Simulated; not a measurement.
# What other settings do to the phonons of AgC (built on the sites of a database entry of TlC)

Which inputs matter for the phonons of AgC (built on the sites of a database entry of TlC), and which break the run?

Main program and level: unnamed code; DFT LDA, scalar-relativistic, plane waves, PAW.

Report form: the programs' logs are mostly left out.

The structure was built from a prototype and need not be the compound's stable phase.

**1. Set-up**

The structure is tetragonal, space group P4/mmm (No. 123). Conventional cell: a = 3.045 Å, b = 3.045 Å, c = 2.645 Å, α = 90.00°, β = 90.00°, γ = 90.00°. Nearest to Ag lie 4 C at 2.15 Å. C has 4 Ag at 2.15 Å nearest. Farther neighbours are not listed.

**2. Zone-centre response**

The cell comes from relaxations at this level that are not shown. The zone centre comes first: it holds the modes that light can see, as far as symmetry allows. No field response is asked, since the mesh shows no gap.

input.yaml reads:

```yaml
crystal:
  lattice:
    - [3.0451901394, 0.0, 0.0]
    - [0.0, 3.0451901394, 0.0]
    - [0.0, 0.0, 2.6454642229]
  atoms:
    - { symbol: Ag, position: [0.0, 0.0, 0.145] }
    - { symbol: C, position: [0.5, 0.5, 0.145] }
kpoints:
  mp_grid: { grid: [12, 12, 16] }
hamiltonian:
  xc: lda
scf:
  occupations: { method: methfessel_paxton, width: 0.15 }
output:
  eigenvalues: true
phonons:
  method: dfpt
```

Started as:

```bash
$ dft run input.yaml --threads 4 --pin off --max-ram 7168MiB --backend cpu --events-out ev --progress --plain --runs-dir out
```

The job ended after 16 s (4 threads of Arm Neoverse V2, shared host; peak memory 0.7 GiB; 61 s of CPU time).

Numbers from this step:

* volume per atom: 12.27 Å³
* gap on the k-mesh: 0 eV
* sum-rule residual before enforcement: 8.24e-5 eV/Å²
* point group: 4/mmm
* highest optical mode at the zone centre (no LO-TO term): 382.1 cm⁻¹
* lowest optical zone-centre mode: 158.1 cm⁻¹

Patterns of degenerate modes are one choice out of their space. Modes at Γ, with each element's share of the kinetic energy:

```csv
mode,frequency (cm⁻¹),symmetry,Ag %,C %
1,0.0,acoustic,90,10
2,0.0,acoustic,90,10
3,0.0,acoustic,90,10
4,158.1,A2u,10,90
5,382.1,Eu,10,90
6,382.1,Eu,10,90
```

Displacements in mode 4 (158.1 cm⁻¹), the largest set to 1:
```
Ag1  0.00  0.00 -0.11
C2   0.00  0.00  1.00
```

Displacements in mode 6 (382.1 cm⁻¹), the largest set to 1:
```
Ag1  0.00 -0.11  0.00
C2   0.00  1.00  0.00
```

Before it was imposed, the acoustic sum rule was missed by 8.2e-5 eV/Å². Small misses are needed for a sound result but don't prove that mesh and cutoff are converged. The lowest optical mode is real, 158 cm⁻¹.

**3. The dispersion**

Stability and thermal properties need the whole zone. Linear response on a 4×4×4 q mesh gives force constants as far as a supercell of that size would.

input.yaml, the sections that differ from step 2:

```yaml
phonons:
  method: dfpt
  qmesh: [4, 4, 4]
  temperatures: { t_max: 1000, t_step: 50 }
  qpath:
    path:
      - [[0.0, 0.0, 0.0], [0.0, 0.5, 0.0], [0.5, 0.5, 0.0], [0.0, 0.0, 0.0], [0.0, 0.0, 0.5], [0.0, 0.5, 0.5], [0.5, 0.5, 0.5], [0.0, 0.0, 0.5]]
      - [[0.0, 0.5, 0.0], [0.0, 0.5, 0.5]]
      - [[0.5, 0.5, 0.0], [0.5, 0.5, 0.5]]
    npoints: 10
# crystal, kpoints, hamiltonian, scf, output: as in step 2
```

Run time: 9.3 min. Hardware: 4 threads; peak memory 2.2 GiB; 36 min of CPU time.

This step gave:

```
sum-rule residual before enforcement                    : 8.05e-5 eV/Å²
lowest frequency on the path                            : -630.6 cm⁻¹
highest frequency on the path or at a solved wavevector : 521.4 cm⁻¹
lowest mode on the q mesh (acoustic modes at Γ apart)   : -630.6 cm⁻¹
```

Frequencies (cm⁻¹) solved at each irreducible wavevector; negative means imaginary. Frequencies by wavevector, by row:

```csv
q in reciprocal lattice units,star,mode 1,mode 2,mode 3,mode 4,mode 5,mode 6
0 0 0,1,0,0,0,158.1,382.1,382.1
0 0 0.25,2,-274.9,40.6,40.6,152.5,362.8,362.8
0 0 -0.5,1,-535.3,59.1,59.1,217.1,283.5,283.5
0 0.25 0,4,35.7,94,104.4,131.4,423.4,451.8
0 0.25 0.25,8,-293.4,102.3,118.5,161.4,432.2,432.6
0 0.25 -0.5,4,-594.7,108.2,118.7,218.4,421.1,431.2
0 -0.5 0,2,23.6,62.4,155.8,178.4,437.8,520.2
0 -0.5 0.25,4,-313.1,156.1,163.6,178.4,459.9,516
0 -0.5 -0.5,2,-630.6,156.8,173.2,220,460,486.6
0.25 0.25 0,4,10.7,57.9,110.8,165.4,422.4,478.2
0.25 0.25 0.25,8,-296.9,35.2,149.3,162.6,407.8,489.2
0.25 0.25 -0.5,4,-619,43.6,144.7,213.5,384.3,490.6
0.25 -0.5 0,4,76.7,98.5,103.3,114.5,452.4,475.4
0.25 -0.5 0.25,8,-301.4,114.8,116.9,153.7,469.4,472.7
0.25 -0.5 -0.5,4,-597.6,109.2,115.6,210.8,462.6,466.5
-0.5 -0.5 0,1,-91.6,-91.6,80.2,120.2,450.3,450.3
-0.5 -0.5 0.25,2,-299.4,-73.9,-73.9,146.9,438.6,438.6
-0.5 -0.5 -0.5,1,-560.5,-112.2,-112.2,203.4,395.4,395.4
```

Symmetry leaves 18 wavevectors to solve. The lowest mode among them, the acoustic zeros apart, lies at q = (0, -0.5, -0.5) and is imaginary, 630.6i cm⁻¹, so the energy falls along it.

**4. Test: finite displacements in a 5×5×3 supercell**

The change under test: finite displacements in a 5×5×3 supercell. Against the base run the input also has a cap on SCF iterations.

Edit input.yaml of step 3 so:

```diff
@@ -14,2 +14,3 @@
   occupations: { method: methfessel_paxton, width: 0.15 }
+  max_iter: 60
 output:
@@ -17,4 +18,4 @@
 phonons:
-  method: dfpt
-  qmesh: [4, 4, 4]
+  method: fd
+  supercell: [5, 5, 3]
   temperatures: { t_max: 1000, t_step: 50 }
```

The job ended after 0.01 s (4 threads; peak memory 0.19 GiB).

The input was rejected at the start.

The program's message: “Error: 3 input errors — fix all and re-run
  1. invalid value for `phonons.supercell`: axis 0: the count 5 must divide kpoints.mp_grid.grid dimension 12 — the displaced supercells solve the k-mesh fol …”

The fault put into the input: a supercell that doesn't divide the k mesh.

**5. Test: Gaussian smearing 0.3 eV**

The change under test: Gaussian smearing 0.3 eV. Smearing changes how the states near the Fermi level or the gap screen a displacement. Against the base run the input also has a 2×2×2 q mesh.

Edit input.yaml of step 4 so:

```diff
@@ -13,4 +13,3 @@
 scf:
-  occupations: { method: methfessel_paxton, width: 0.15 }
-  max_iter: 60
+  occupations: { method: gaussian, width: 0.3 }
 output:
@@ -18,4 +17,4 @@
 phonons:
-  method: fd
-  supercell: [5, 5, 3]
+  method: dfpt
+  qmesh: [2, 2, 2]
   temperatures: { t_max: 1000, t_step: 50 }
```

Elapsed: 96 s, on 4 threads; peak memory 0.72 GiB.

The run was cut off at the time limit after its SCF cycle had converged; no result of it is taken.

The program's message: “Warning: rende”

**6. Test: SCF threshold 1e-07 eV**

The change under test: SCF threshold 1e-07 eV. Left out, the threshold of a response run is 1e-10 eV or tighter, since second derivatives need a tighter ground state than energies do; the typed value is looser. Against the base run the input also has a 2×2×2 q mesh.

Edit input.yaml of step 5 so:

```diff
@@ -13,3 +13,4 @@
 scf:
-  occupations: { method: gaussian, width: 0.3 }
+  occupations: { method: methfessel_paxton, width: 0.15 }
+  convergence: { dr2_threshold: 1.0e-07 }
 output:
```

Run time: 96 s. Hardware: 4 threads; peak memory 0.72 GiB.

The run was cut off at the time limit after its SCF cycle had converged; no result of it is taken.

The program's message: “Warning: rende”

**7. What came out**

```yaml
highest_optical_mode_at_the_zone_centre_no_lo_to_term_base: 382 cm⁻¹
lowest_optical_zone_centre_mode_base: 158 cm⁻¹
```

With finite displacements in a 5×5×3 supercell the run was refused at the start: a supercell that doesn't divide the k mesh. With Gaussian smearing 0.3 eV the run was stopped at its time limit after 96 s, which says nothing on the setting. With SCF threshold 1e-07 eV the run was stopped at its time limit after 96 s, which says nothing on the setting. The base run itself has imaginary modes: it ran to its end, but the structure is not a minimum. The relaxed cell left the space group of the starting entry, even within 0.1 Å, so it may not be the phase that the entry, or a measurement on it, describes. With no gap, or one that is small against the smearing, the frequencies hang on the k mesh and the smearing, most of all near Kohn anomalies. The phonon runs are without spin polarisation, although the cell has an odd electron count. The starting cell was built on a prototype and not taken from a measurement, so the phase need not exist. These are harmonic frequencies at zero temperature: anharmonic shifts, linewidths and thermal expansion are left out.

[Logs are printed without paths, hosts, clocks, repeated set-up lines and the standing remarks that a program may print on its own settings, such as how far it seeks lower states.]

[Hosts, paths, dates, database ids (printed as entryN), source tags and the programs' standing remarks are cut or masked in the printed files.]
